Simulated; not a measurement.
# Br on Mg(0001), hcp start, 2x2 cell: work function, bands and core levels, part 2 of 3

Aim: how the adsorbate changes the work function, the valence spectrum and the core levels in Br on Mg(0001), hcp start, 2x2 cell.

DFT, PBE, plane-wave PAW, default files, scalar-relativistic.

So far, work function, upper face (eV): step 2 (the clean face) 3.76; step 3 (relaxation) 4.17.

## Step 4: Bands by layer (continued)

Peaks of A(k,E) at the labelled points: for each region the eleven nearest the zero at most, each over 6 % of that point's highest, less those above the energy where the solved bands run out; weight and spread sum the levels within three half widths or 0.3 eV, so near peaks share levels. Peaks of the spectral function, the first 40 of 93 rows:

```
point  weight on  E (eV)  A (1/eV)  weight near the peak  rms spread of levels (eV)
    K      total    -4.6     0.496                 0.318                      0.158
    K      total   -3.94     0.471                 0.264                      0.063
    K      total   -0.26     5.073                  3.08                      0.092
    K      total    0.38     4.626                 2.828                      0.096
    K      total     1.6     2.178                 1.173                      0.071
    K      total    2.24     3.178                 1.979                       0.15
    K      total     3.2     1.813                 1.354                      0.198
    K        top    -4.6     0.476                 0.317                      0.158
    K        top   -3.94     0.444                 0.263                      0.063
    K        top   -2.76     0.196                 0.148                       0.19
    K        top   -0.26     0.568                 0.375                      0.187
    K        top    0.38      1.34                  0.87                      0.093
    K        top    1.58      0.69                 0.393                      0.075
    K        top    2.22     0.832                 0.507                      0.155
    K        top    3.18     0.493                 0.376                      0.192
    K     middle   -0.26     2.495                 1.554                      0.056
    K     middle    0.36      0.99                 0.542                      0.119
    K     middle    1.58      0.68                 0.369                      0.079
    K     middle    2.24     1.197                 0.744                      0.132
    K     middle     3.2      0.53                 0.401                        0.2
    K     bottom   -0.26     2.007                 1.148                      0.041
    K     bottom    0.36     2.297                 1.416                      0.086
    K     bottom     1.6     0.811                 0.411                      0.057
    K     bottom    2.24     1.154                 0.726                      0.161
    K     bottom    3.22     0.794                 0.576                      0.201
    Γ      total   -6.62     1.724                 0.988                          0
    Γ      total   -5.94     1.694                 0.942                          0
    Γ      total   -4.92     1.366                 0.751                          0
    Γ      total   -3.98     1.276                 0.909                      0.133
    Γ      total   -2.56     1.406                 0.834                          0
    Γ      total   -1.02     1.092                 0.951                      0.263
    Γ      total    -0.5     0.663                 0.842                      0.255
    Γ      total    0.72      0.41                 0.976                      0.263
    Γ      total    1.32      1.39                  0.84                      0.089
    Γ      total    2.96     1.676                 1.027                        0.1
    Γ        top   -6.62     0.292                 0.149                          0
    Γ        top   -5.94     0.586                  0.34                          0
    Γ        top   -4.92     0.446                 0.232                          0
    Γ        top   -4.24     0.577                 0.469                      0.145
    Γ        top   -2.56     0.376                 0.219                          0
```

The DOS has structure finer than the step of the table below, so its rows give means over 1 eV, whole bins alone (the curve runs from -17.9 to 4.12 eV). Peaks (eV: height): total -4.4: 11.7, -0.8: 10.8, 2.3: 11.7, 2.9: 11.6; Mg 3s -3.8: 5.48, -2.9: 5.02, -2.5: 5.19, -1.7: 6.23; Mg 3p* -0.2: 6.29, 1.6: 9.10, 2.3: 9.72, 2.9: 10.5; Br 4p -4.4: 7.40; Br 4s -15.9: 6.62.

* holds the states left over by the projection beside any projected weight of its own. The DOS by E, zero at the Fermi level; means over each step; values in states/eV/cell:

```
E (eV)    total   Mg 3s  Mg 3p*    Br 4p    Br 4s
   -17        0       0       0        0        0
   -16     2.00  0.0905  3.9e-5  0.00361     1.90
   -15  0.00114  5.2e-5       0        0  0.00108
   -14        0       0       0        0        0
   -13        0       0       0        0        0
   -12        0       0       0        0        0
   -11        0       0       0        0        0
   -10        0       0       0        0        0
    -9        0       0       0        0        0
    -8        0       0       0        0        0
    -7    0.211   0.205  9.6e-4  0.00351   9.3e-4
    -6     2.40    2.18  0.0227    0.176   0.0182
    -5     5.25    3.33  0.0957     1.79   0.0287
    -4     6.98    3.84   0.269     2.86  0.00193
    -3     5.10    4.11   0.560    0.430  0.00427
    -2     6.43    4.76    1.43    0.237  0.00955
    -1     6.92    3.42    3.36    0.132  0.00741
     0     7.31    2.19    5.03   0.0878  0.00619
     1     7.83    2.32    5.44   0.0671  0.00444
     2     9.73    1.59    8.08   0.0534  0.00379
     3     9.63   0.978    8.60   0.0434  0.00325
```

This run's widths, added to any smearing of the DOS itself: Gaussian 0.6 eV, Lorentzian 0.1 eV plus 0.05 an eV of depth. Table of intensity by binding energy, zero at the Fermi level; values in % of the maximum within 13 eV:

```
binding energy (eV)  21.2 eV  100 eV  1486.7 eV  5950 eV  8047.8 eV
                 -1    0.421   0.960      0.679    0.726      0.753
                  0     3.28    16.2       7.52     7.45       7.67
                  1     7.22    31.0       17.7     18.1       18.7
                  2     10.9    32.7       23.8     24.9       25.7
                  3     18.9    34.5       29.5     30.6       31.2
                  4     71.2    74.8       74.5     74.8       75.0
                  5     53.5    61.3       58.4     59.5       60.0
                  6     9.55    17.7       15.1     16.2       16.7
                  7     1.88    3.53       3.07     3.35       3.49
                  8    0.769    1.27       1.14     1.33       1.42
                  9    0.446   0.855      0.758    0.988       1.09
                 10    0.294   0.740      0.645    0.949       1.08
                 11    0.209   0.784      0.670     1.10       1.29
                 12        -    1.01      0.847     1.53       1.82
                 13        -    1.61       1.34     2.56       3.09
                 14        -    3.51       2.89     5.75       6.98
                 15        -    14.3       11.8     23.8       28.9
                 16        -    47.3       38.9     78.7       95.9
                 17        -    10.2       8.41     17.0       20.7
```

Maxima picked by a test of local sharpness, so broad peaks and shoulders can be missing; peaks within 0.45 eV of a curve's cut are left out. Valence peaks, by row:

```
photon energy (eV)  binding energy (eV)  height (% of the maximum within 13 eV)  main shell  its share (%)
              21.2                  4.4                                     100       Br 4p          98.07
               100                 15.9                                    48.4       Br 4s           98.6
               100                  4.4                                     100       Br 4p          81.74
               100                  1.7                                   34.09       Mg 3s          65.21
               100                 0.85                                   31.85       Mg 3s          52.91
              1487                 15.9                                   39.76       Br 4s          99.07
              1487                  4.4                                     100       Br 4p          87.07
              5950                 15.9                                   80.56       Br 4s          99.56
              5950                  4.4                                     100       Br 4p          85.82
              8048                 15.9                                    98.1       Br 4s          99.63
              8048                  4.4                                     100       Br 4p           85.1
```

The planar mean, electrostatic potential oscillates, so the rows of the table below give means over windows of 2.59 Å about each position, cut where the curve ends. Its maxima inside the range that stand out by 2 % of the span (Å: eV): 8.9: 0.885, 11.4: 0.999, 14.0: 1.01, 16.6: 0.348. Its minima: 7.5: -11.9, 10.1: -11.8, 12.7: -11.8, 15.4: -11.8, 17.3: -1.26.

From the Fermi level. Table of planar mean, electrostatic potential by z; means over each step:

```
z (Å)  planar mean, electrostatic potential (eV)
 1.29                                       3.83
 3.88                                       3.74
 6.47                                      -2.03
 9.06                                      -4.13
11.65                                      -4.01
14.24                                      -4.01
16.84                                      -1.44
19.42                                       3.99
22.02                                       4.17
```

Shapes are the site's partial DOS without matrix elements, which overweights lines from ligand s bands. Table of intensity by emission energy less the core level's binding energy, zero at the Fermi level; read off at these points; values in % of the unpolarised maximum:

```
emission energy less the core level's binding energy (eV)  Br K-beta valence  Br K-beta valence, E along x  Br K-beta valence, E along y  Br K-beta valence, E along z  Br L3-N1  Mg L2,3
                                                    -17.0               1.43                          1.37                          1.37                          1.56      46.4    0.268
                                                    -16.0               1.70                          1.61                          1.61                          1.87      99.0     1.24
                                                    -15.0               2.00                          1.92                          1.92                          2.17      56.2    0.381
                                                    -14.0               2.40                          2.32                          2.32                          2.55      21.2    0.190
                                                    -13.0               2.95                          2.87                          2.87                          3.12      10.2    0.186
                                                    -12.0               3.75                          3.63                          3.63                          3.98      5.87    0.220
                                                    -11.0               4.92                          4.75                          4.75                          5.27      3.82    0.287
                                                    -10.0               6.76                          6.46                          6.46                          7.34      2.71    0.406
                                                     -9.0               9.82                          9.28                          9.28                          10.9      2.07    0.642
                                                     -8.0               15.5                          14.3                          14.3                          17.7      1.76     1.26
                                                     -7.0               27.0                          24.5                          24.5                          32.1      1.90     6.13
                                                     -6.0               51.5                          47.1                          47.1                          60.3      3.04     39.3
                                                     -5.0               88.6                          88.7                          88.7                          88.5      3.42     66.2
                                                     -4.7               96.6                          99.8                          99.8                          90.3      2.95     72.4
                                                     -4.4               99.9                           106                           106                          88.2      2.42     72.0
                                                     -4.3               99.8                           106                           106                          86.8      2.25     71.5
                                                     -4.0               95.8                           103                           103                          81.0      1.87     75.7
                                                     -3.0               64.1                          67.9                          67.9                          56.4      1.52     87.1
                                                     -2.0               38.8                          39.6                          39.6                          37.1      1.66     91.3
                                                     -1.0               24.3                          24.1                          24.1                          24.5      1.43     72.3
                                                      0.0               15.1                          14.9                          14.9                          15.5     0.948     28.3
                                                      1.0               9.45                          9.37                          9.37                          9.54     0.518    0.707
```

Recipe: projected DOS times atomic cross section and asymmetry factor (unpolarised light, 45° from the beam), occupied states only, Fermi edge at 300 K, a Lorentzian width of 0.1 eV growing by 0.05 eV per eV of binding energy, and a resolution of 0.6 eV. Each atom is damped by exp[−depth/(λ cos θ)], θ = 45° from the normal, λ from the universal curve. Curves are cut 10 eV under the photon energy, above any shell that the free atom's threshold puts out of reach, or at the lower edge of the window: 11.2 eV at 21.2 eV, 17.9 eV at 100 eV, 17.9 eV at 1486.7 eV, 17.9 eV at 5950 eV and 17.9 eV at 8047.8 eV. A star in tables and legends marks shells that hold the states left over by the projection (21.1 % of the filled ones), a stand-in for orbitals that the files don't project on. Matrix elements of the solid and inelastic losses aren't modelled, nor non-dipole terms, which matter above 3 keV.

Share of each shell in the spectrum's area (%), by photon energy:

```
 shell  21.2 eV  100 eV  1486.7 eV  5950 eV  8047.8 eV
 Br 4s      0.0    23.7       23.2     37.9       42.4
 Br 4p     92.4    39.2       49.6     39.2       35.7
 Mg 3s      6.6    30.5       26.5     22.7       21.7
Mg 3p*      1.0     6.6        0.8      0.2        0.1
```

Cross sections used, in Mb an electron:

```
 shell  21.2 eV  100 eV  1486.7 eV  5950 eV  8047.8 eV
 Br 4s        -   0.072     0.0013   7.8e-5     3.9e-5
 Br 4p      3.2   0.032     8.7e-4   2.4e-5     9.9e-6
 Mg 3s     0.12   0.029     1.8e-4   4.8e-6     2.0e-6
Mg 3p*    0.039   0.016     1.3e-5   9.1e-8     2.9e-8
```

Regions along c: top from 14.1 to 21.4 Å, middle from 10.5 to 14.1 Å, bottom from 3.5 to 10.5 Å.

States with weight above 0.08 nearest the zero at K of the zone, within the window kept, -6.6 to 3.6 eV (levels that the program groups as degenerate share a row):

```
E (eV)  weight, total  weight, top  weight, middle  weight, bottom
 -0.67           0.17         0.13            0.03            0.01
 -0.30           0.98         0.11            0.48            0.39
 -0.26           0.99         0.10            0.68            0.21
 -0.25           0.94         0.04            0.36            0.54
  0.34           0.80         0.27            0.14            0.39
  0.38           0.99         0.06            0.16            0.77
  0.41           0.75         0.46            0.15            0.14
  0.68           0.25         0.05            0.09            0.11
  1.43           0.26         0.10            0.11            0.05
  1.60           0.91         0.29            0.26            0.36
```

States with weight above 0.08 nearest the zero at Γ of the zone, within the window kept, -6.6 to 3.6 eV (levels that the program groups as degenerate share a row):

```
E (eV)  weight, total  weight, top  weight, middle  weight, bottom
 -4.26           0.13         0.13            0.00            0.00
 -3.97           0.64         0.20            0.19            0.25
 -2.56           0.83         0.22            0.19            0.42
 -1.17           0.10         0.03            0.03            0.05
 -1.02           0.54         0.15            0.15            0.23
 -0.49           0.30         0.10            0.09            0.11
  0.69           0.13         0.04            0.03            0.06
  1.32           0.82         0.26            0.15            0.39
  2.62           0.09         0.04            0.01            0.03
  2.95           0.94         0.27            0.12            0.40
```

States with weight above 0.08 nearest the zero at M of the zone, within the window kept, -6.6 to 3.6 eV (levels that the program groups as degenerate share a row):

```
E (eV)  weight, total  weight, top  weight, middle  weight, bottom
 -1.71           0.33         0.01            0.14            0.17
 -1.17           0.30         0.06            0.05            0.18
 -1.13           0.63         0.31            0.13            0.20
 -1.05           0.63         0.08            0.15            0.40
 -1.02           0.15         0.05            0.03            0.07
 -0.49           0.23         0.06            0.10            0.08
  0.18           0.33         0.13            0.10            0.10
  0.28           0.62         0.12            0.21            0.30
  0.51           0.61         0.22            0.22            0.18
  0.69           0.29         0.07            0.10            0.12
```

The largest force component on a free atom is 0.016 eV/Å, so the atoms are at rest for these settings too. At the Fermi level the DOS is 8.24 states/eV a cell.

Run time: 82 s on 8 threads of Arm Neoverse V2, shared host (SCF, states at listed k-points and DOS, PBE, Mg16Br, 17 atoms, k-mesh 6×6×1, cutoff 420 eV).

(Continued in part 3 of 3.)

[Logs are printed without paths, hosts, clocks, repeated set-up lines and the standing remarks that a program may print on its own settings, such as how far it seeks lower states.]

[Hosts, paths, dates, database ids (printed as entryN), source tags and the programs' standing remarks are cut or masked in the printed files.]

[Maps of the electrostatic potential energy from the program leave out the sawtooth potential of an applied field or a dipole correction, so their vacuum need not be flat; work functions include it.]
